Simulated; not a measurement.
# GeCl2 monolayer (1T): from the cell to its phonons, part 2 of 2

Wanted: vibrations and spectra of GeCl2 monolayer (1T); the cell is already relaxed. After the zone centre comes a 3×3×1 q mesh on a 9×9×1 k mesh.

DFT LDA, scalar-relativistic, plane waves, PAW.

So far. Step 2 (Linear response at the zone centre): Before it was imposed, the acoustic sum rule was missed by 3.8e-5 eV/Å² and the charge sum rule by 4.3e-5 e. Small misses are needed for a sound result but don't prove that mesh and cutoff are converged. The lowest optical mode is real, 72.1 cm⁻¹.

**3. Phonons on a q mesh**

Stability and thermal properties need the whole zone. Linear response on a 3×3×1 q mesh gives force constants as far as a supercell of that size would, and the tensors from the zone-centre run are typed in so that the long-range dipole term is interpolated apart.

input.yaml reads:

```yaml
crystal:
  lattice:
    - [3.790459879, 0.0, 0.0]
    - [-1.8952299395, 3.2826345472, 0.0]
    - [0.0, 0.0, 29.2]
  atoms:
    - { symbol: Ge, position: [0.0, 0.0, 0.3424657534] }
    - { symbol: Cl, position: [0.3333333333, 0.6666666667, 0.3927215436] }
    - { symbol: Cl, position: [0.6666666667, 0.3333333333, 0.2922099632] }
  periodic: [true, true, false]
kpoints:
  mp_grid: { grid: [9, 9, 1] }
hamiltonian:
  xc: lda
scf:
  occupations: { method: fixed }
output:
  eigenvalues: true
phonons:
  method: dfpt
  qmesh: [3, 3, 1]
  temperatures: { t_max: 1000, t_step: 50 }
  qpath:
    path:
      - [0.0, 0.0, 0.0]
      - [0.5, 0.0, 0.0]
      - [0.33333333, 0.33333333, 0.0]
      - [0.0, 0.0, 0.0]
    npoints: 10
  isolated: true
  non_analytic_term:
    high_frequency_dielectric_tensor: [[1.9179, 0.0, 0.0], [0.0, 1.9179, 0.0], [0.0, 0.0, 1.1468]]
    born_effective_charges:
      - { species: Ge, tensor: [[4.2283, 0.0, 0.0], [0.0, 4.2283, 0.0], [0.0, 0.0, 0.4356]] }
      - { species: Cl, tensor: [[-2.1142, 0.0, 0.0], [0.0, -2.1142, 0.0], [0.0, 0.0, -0.2178]] }
      - { species: Cl, tensor: [[-2.1142, 0.0, 0.0], [0.0, -2.1142, 0.0], [0.0, 0.0, -0.2178]] }
    source: "zone-centre run at this cell"
```

The run is started by

```console
$ dft run input.yaml --threads 8 --pin off --max-ram 14336MiB --backend cpu --events-out ev --progress --plain --runs-dir out
```

Numbers of over 12 decimals in the logs are rounded to 6 here.

What it wrote:

```text
Warning: phonons: the dynamical matrix that this run interpolates holds no multipole term above the dipole-dipole one, and a site of this crystal is no centre of inversion, so its interpolated transverse optical and acoustic branches and sound speeds can stay off near Gamma, and the density of states and the thermodynamics with them. What a run solves at a wave vector of phonons.qpoints, Gamma apart, where the deck admits one, is free of this, and under fd what a larger phonons.supercell samples
[...]
Crystal: 3 atoms, lattice volume = 363.327 Å³
Basis set: ecut = 420 eV, 7081 PW (Γ), exchange–correlation on 54×54×400 points (8 copies of the dense FFT grid, shifted against one another)
Bands: 18, of which v1, the nominal top of the filled ones, is band 14 counted from 1 (13 counted from 0)
Symmetry: 12 space group operations
k-points: 12 of 81 (irreducible under 6 space group operations, time reversal used)
[...]
SCF iter   1: F=—  HF=-6305.967552 eV  |F-HF|=—  |Δ(HF+E_count)|=         —  Δρ=2.81e-3  dr2=4.37e-2  ethr=1.77e-3  ⟨swp⟩=6.2  Hψ=1265  notcnv=0  defer=18
[...]
SCF iter  10: F=-6305.955131 eV  HF=-6305.955131 eV  |F-HF|=4.09e-11  |Δ(HF+E_count)|=  5.18e-11  Δρ=1.03e-8  dr2=5.12e-13  ethr=1.00e-12  ⟨swp⟩=19.2  Hψ=2174  notcnv=0
SCF 1 converged in 10 iterations: F = -6305.955131 eV  dr2 = 5.12e-13
[...]
NSCF: frozen V_eff on 12 k-points
[...]
DFPT response loops at q = (0, 0, 0) (fractional): preconditioner auto → none (the input reference at scf.mixing.eps_inf says where Resta's filter doesn't serve); β = 0.50; Broyden in place of MSR1
[...]
SCF converged after 10 iterations
Free energy (F): -6305.955131 eV
[...]
Internal energy: -6305.955131 eV  (E = F + TS)
E sigma→0 (E₀):  -6305.955131 eV
Fermi energy:    -6.959249 eV
[...]
--- Band table (eV; the first three rows and the last of 12) ---
  k-point 0: bands = [... 10 lower, -8.9517, -8.8567, -8.8567, -7.5642, -4.4760, -2.9220, -2.9220, -0.4797]
  k-point 1: bands = [... 10 lower, -9.1037, -8.9975, -8.7539, -7.2303, -4.0599, -3.0496, -2.7791, -0.2671]
  k-point 2: bands = [... 10 lower, -9.5699, -8.9619, -8.7583, -7.0466, -3.6495, -2.6561, -2.4757, 0.0304]
  k-point 11: bands = [... 10 lower, -10.5736, -9.0348, -9.0348, -6.9592, -2.3733, -2.3733, -1.7697, 1.5220]
--- Phonons (Γ-DFPT): 6 representative perturbations + reference (Σ response iterations 31) ---
  ASR residual: 2.648e-5 → 0.000e0 eV/Å²; symmetrization residual: 4.137e-6 eV/Å²
[...]
ASR residual per site (eV/Å²): 2.65e-5 1.04e-5 9.45e-6
  Γ frequencies (cm⁻¹): 0.00 0.00 0.00 72.07 72.07 164.74 164.74 201.65 268.19
--- Phonons (arbitrary-q DFPT): 3 irreducible q on the 3×3×1 mesh ---
  q = [0.0000, 0.0000, 0.0000] (star 1, of the zone-centre solve; hermiticity 8.72e-7, symmetrization 3.99e-12, taken by the last average 1.64e-7): -0.00 -0.00 0.00 72.07 72.07 164.74 164.74 201.65 268.19
  q = [0.0000, 0.3333, 0.0000] (star 6, 9 solved perturbations on 45 of 81 k-point pairs; hermiticity 1.69e-6, symmetrization 5.05e-10, taken by the last average 6.91e-7): 12.85 26.34 62.33 84.51 99.39 157.01 190.80 197.56 238.80
  q = [0.3333, 0.3333, 0.0000] (star 2, 6 solved perturbations in 192 linear systems a pass and spin channel, the states on 45 of 81 k-point pairs; hermiticity 1.35e-6, symmetrization 6.84e-7, taken by the last average 7.13e-7): -73.71 65.48 100.63 100.63 132.35 132.35 188.60 188.60 198.23
  sum rule: each row above includes the acoustic sum rule's correction from the zone centre's row sums; it moved no ω² by more than (0.31 cm⁻¹)²
  mesh force constants: q→R imaginary residual 0.00e0; ASR residual 2.648e-5 → 0.000e0 eV/Å²; symmetrization residual 4.441e-15 eV/Å²
  interpolated dispersion: 31 rows × 9 modes
  density of states and harmonic sums: on the 21×21×1 q-mesh, interpolated from the force constants of a 3×3×1 supercell (with the dipole–dipole term of supplied tensors)
  largest difference from the sums on the solved wave vectors: F 1.10e-1 eV, S 1.19e-4 and C_V 2.26e-5 eV/K
  zero-point energy: 0.068268 eV/cell   skipped modes (ω ≤ 0): 34, of them read as no rigid motion or as one in doubt: 31 (6.576e-1 modes/cell left out, lowest -73.98 cm⁻¹)   left out of the sums: 7.38e-2 of the cell's modes: C_V's classical limit lies that fraction below 3 k_B per atom; for a crystal, a wire or a layer, F and S can be off by more, and a phonons.interpolated_qmesh denser along its periods is the remedy for the sampling
```

Run time: 73 s. Hardware: 8 threads of Arm Neoverse V2, shared host; peak memory 1.4 GiB; 8.9 min of CPU time.

This step gave:

| Property | Result |
| --- | --- |
| sum-rule residual before enforcement | 2.65e-5 eV/Å² |
| lowest frequency on the path | -74.46 cm⁻¹ |
| highest frequency on the path or at a solved wavevector | 268.2 cm⁻¹ |
| lowest mode on the q mesh (acoustic modes at Γ apart) | -73.71 cm⁻¹ |

Frequencies (cm⁻¹) solved at each irreducible wavevector; negative means imaginary. Frequencies by wavevector, by row:

```
q in reciprocal lattice units  star  mode 1  mode 2  mode 3  mode 4  mode 5  mode 6  mode 7  mode 8  mode 9
                        0 0 0     1       0       0       0    72.1    72.1   164.7   164.7   201.7   268.2
                   0 0.3333 0     6    12.8    26.3    62.3    84.5    99.4     157   190.8   197.6   238.8
              0.3333 0.3333 0     2   -73.7    65.5   100.6   100.6   132.3   132.3   188.6   188.6   198.2
```

Interpolated from a 3×3×1 q mesh, with the LO-TO term (at Γ the limit along the path; where Γ stands inside the path, tables give the limit on arrival). The phonon branches at the labelled points (cm⁻¹):

```
  point  branch 1  branch 2  branch 3  branch 4  branch 5  branch 6  branch 7  branch 8  branch 9
      Γ         0         0         0        72        72       165       165       202       268
halfway        42        49        60        73       118       157       196       215       242
      M       -74       -57        56        74       119       158       170       215       235
halfway       -71        60        69        88       114       148       173       207       219
      K       -74        66       101       101       132       132       189       189       198
halfway        42        54        79        85       116       140       193       212       230
      Γ         0         0         0        72        72       165       165       202       268
```

The phonon branches as a text plot (rows in cm⁻¹):

```
    261 |*****                                             ******
    247 |     ********                                   **
    233 |   ******    ************                  *********
    218 |         **      ***********          *******
    204 |*******    ******        *************   **     ********
    190 |       ********                *****************
    175 |               ****************
    161 |*************************                         ******
    147 |     **                  ****              *******
    133 |       **                    **************  ***
    118 |         **    ************* **   ****     **
    104 |           ****            ****************
     90 |           **             * ***   ****     **
     75 |*******  **  ***************          ******************
     61 |       ************************************  ***
     47 |     ********            *                 *******
     33 |   ****    **                                   ****
     18 | ****                  **                **       *****
      4 |***          **                                        *
    -10 |
    -25 |             **
    -39 |               **     *               ***
    -53 |               *******
    -67 |                 *********************
         Γ                   M           K                      Γ
```

Tetrahedra on a 21×21×1 mesh, mean over bins of 5 cm-1. Interpolated from a 3×3×1 q mesh. Table of phonon density of states by wavenumber; read off at these points:

```
wavenumber (cm⁻¹)  phonon density of states (1/cm⁻¹/cell)
              -72                                  0.0267
              -58                                 0.00968
              -42                                 0.00743
              -22                                 0.00404
               -8                                 0.00368
                8                                 0.00636
               22                                  0.0143
               42                                  0.0482
               58                                  0.0493
               62                                  0.0995
               72                                   0.077
               88                                  0.0332
              108                                  0.0449
              112                                  0.0559
              122                                 0.00973
              138                                  0.0338
              152                                  0.0470
              158                                  0.0627
              172                                  0.0310
              188                                  0.0168
              198                                   0.106
              202                                  0.0538
              218                                  0.0214
              238                                  0.0461
              252                                  0.0048
              268                                 0.00117
```

The partial phonon density of states has structure finer than the step of the table below, so its rows give means over 10 cm⁻¹, whole bins alone (the curve runs from -83.1 to 286 cm⁻¹). Peaks (cm⁻¹: height): Cl -69.1: 0.0238, 35.4: 0.0254, 72.6: 0.0382, 114.4: 0.0293, 156.2: 0.0538, 177.1: 0.0334, 200.3: 0.0671; Ge 60.9: 0.0652, 72.6: 0.0415, 114.4: 0.0165, 235.1: 0.0187.

Phonopy on the run's constants, 17x17x1 mesh, Gaussian sigma 2.6 cm-1. Interpolated from a 3×3×1 q mesh. Partial phonon density of states against wavenumber; means over each step; values in 1/cm⁻¹/cell:

```
wavenumber (cm⁻¹)       Cl       Ge
              -70   0.0174   4.2e-4
              -60   0.0159   9.7e-4
              -50   0.0102  0.00172
              -40  0.00916  0.00135
              -30  0.00272   3.5e-4
              -20  0.00301   5.2e-4
              -10  0.00312  0.00137
                0  0.00251  0.00119
               10  0.00521  0.00282
               20  0.00728  0.00542
               30   0.0137  0.00987
               40   0.0196   0.0152
               50   0.0147   0.0156
               60   0.0157   0.0509
               70   0.0278   0.0355
               80   0.0221   0.0217
               90   0.0141   0.0130
              100   0.0141  0.00822
              110   0.0275   0.0148
              120   0.0228   0.0117
              130   0.0101  0.00389
              140   0.0255  0.00682
              150   0.0411  0.00342
              160   0.0349  0.00124
              170   0.0202  0.00116
              180   0.0295  0.00496
              190   0.0346  0.00424
              200   0.0585  0.00863
              210   0.0254  0.00695
              220   0.0168  0.00963
              230   0.0154   0.0155
              240   0.0117   0.0145
              250  0.00368  0.00358
              260  0.00228  0.00206
              270   7.2e-4   6.9e-4
              280   1.9e-6   1.9e-6
```

Symmetry leaves 3 wavevectors to solve. The lowest mode among them, the acoustic zeros apart, lies at q = (0.333, 0.333, 0) and is imaginary, 73.7i cm⁻¹, so the energy falls along it.

**4. Isotope substitution, element Cl, natural mass 35.45 amu**

An isotope changes the mass and not the force constants, so no new electronic calculation is needed; the shifts show which modes move this element.

The same force constants with the mass of Cl changed from 35.450 to 36.966 u (phonopy, no LO-TO term). Both lists are sorted by frequency; levels can cross, so a row need not hold one and the same mode. Modes under 3 cm⁻¹ are left out. Isotope shifts, by row:

```
              q  rank  natural mass (cm⁻¹)  changed mass (cm⁻¹)
          0 0 0     4                72.07                71.32
          0 0 0     5                72.07                71.32
          0 0 0     6                164.7                161.3
          0 0 0     7                164.7                161.3
          0 0 0     8                201.7                197.5
          0 0 0     9                268.2                265.4
     0 0.3333 0     1                12.86                12.66
     0 0.3333 0     2                26.34                25.94
     0 0.3333 0     3                62.33                61.96
     0 0.3333 0     4                84.51                83.59
     0 0.3333 0     5                99.39                98.38
     0 0.3333 0     6                  157                153.8
     0 0.3333 0     7                190.8                187.6
     0 0.3333 0     8                197.6                193.6
     0 0.3333 0     9                238.8                236.6
0.3333 0.3333 0     1               -73.71               -72.23
0.3333 0.3333 0     2                65.48                65.44
0.3333 0.3333 0     3                100.6                98.98
0.3333 0.3333 0     4                100.6                98.98
0.3333 0.3333 0     5                132.3                130.8
0.3333 0.3333 0     6                132.3                130.8
0.3333 0.3333 0     7                188.6                186.1
0.3333 0.3333 0     8                188.6                186.1
0.3333 0.3333 0     9                198.2                194.1
```

A mode of this element alone would shift by -2.07 %. The highest zone-centre frequency without the field goes from 268.2 to 265.4 cm⁻¹ (-1.0 %). The product of the frequency ratios over all optical modes at Γ is 0.910; the product rule, (m/m′)^(3k/2) (M′/M)^(3/2) with k = 2 such atoms and M the mass of the cell, gives 0.910.

**5. Isotope substitution, element Ge, natural mass 72.63 amu**

The same for Ge, from 72.63 to 75.92 u.

The same force constants with the mass of Ge changed from 72.630 to 75.921 u (phonopy, no LO-TO term). Both lists are sorted by frequency; levels can cross, so a row need not hold one and the same mode. Modes under 3 cm⁻¹ are left out. Isotope shifts, by row:

```
              q  rank  natural mass (cm⁻¹)  changed mass (cm⁻¹)
          0 0 0     4                72.07                71.29
          0 0 0     5                72.07                71.29
          0 0 0     6                164.7                164.7
          0 0 0     7                164.7                164.7
          0 0 0     8                201.7                201.7
          0 0 0     9                268.2                265.3
     0 0.3333 0     1                12.86                12.79
     0 0.3333 0     2                26.34                26.17
     0 0.3333 0     3                62.33                61.37
     0 0.3333 0     4                84.51                83.61
     0 0.3333 0     5                99.39                98.26
     0 0.3333 0     6                  157                  157
     0 0.3333 0     7                190.8                  190
     0 0.3333 0     8                197.6                197.4
     0 0.3333 0     9                238.8                  236
0.3333 0.3333 0     1               -73.71               -73.67
0.3333 0.3333 0     2                65.48                64.08
0.3333 0.3333 0     3                100.6                100.1
0.3333 0.3333 0     4                100.6                100.1
0.3333 0.3333 0     5                132.3                131.1
0.3333 0.3333 0     6                132.3                131.1
0.3333 0.3333 0     7                188.6                187.2
0.3333 0.3333 0     8                188.6                187.2
0.3333 0.3333 0     9                198.2                198.2
```

A mode of this element alone would shift by -2.19 %. The highest zone-centre frequency without the field goes from 268.2 to 265.3 cm⁻¹ (-1.1 %). The product of the frequency ratios over all optical modes at Γ is 0.968; the product rule, (m/m′)^(3k/2) (M′/M)^(3/2) with k = 1 such atoms and M the mass of the cell, gives 0.968.

**6. Results**

```yaml
space_group_within_0p01_a: P-3m1
area_per_atom: 4.15 Å²
gap_on_the_k_mesh: 2.48 eV
highest_optical_mode_at_the_zone_centre_no_lo_to_term: 268 cm⁻¹
lowest_optical_zone_centre_mode: 72.1 cm⁻¹
largest_born_charge_third_of_the_trace: 2.96 e
lowest_mode_on_the_q_mesh_acoustic_modes_at_gamma_apart: -73.7 cm⁻¹
highest_frequency_on_the_path_or_at_a_solved_wavevector: 268 cm⁻¹
imaginary_modes_on_the_3x3x1_q_mesh: yes
```

What this shows: Modes are clearly imaginary (beyond 10i cm⁻¹) at 1 of the 3 irreducible wavevectors, most at q = (0.333, 0.333, 0) (73.7i cm⁻¹), so this structure is not a minimum of the energy. Without the field, the optical modes at Γ span 72 to 268 cm⁻¹. The strongest infrared line is at 72 cm⁻¹. Averaged over orientations, the strongest Raman line at 532 nm and 300 K is at 165 cm⁻¹. In a sheet or slab the interpolated bending branch near Γ is rough, since the rotational sum rule isn't imposed. Dielectric tensors refer to the cell with its vacuum. The starting cell was built on a prototype and not taken from a measurement. These are harmonic frequencies at zero temperature: anharmonic shifts, linewidths and thermal expansion are left out.

[Logs are printed without paths, hosts, clocks, repeated set-up lines and the standing remarks that a program may print on its own settings, such as how far it seeks lower states.]

[Hosts, paths, dates, database ids (printed as entryN), source tags and the programs' standing remarks are cut or masked in the printed files.]
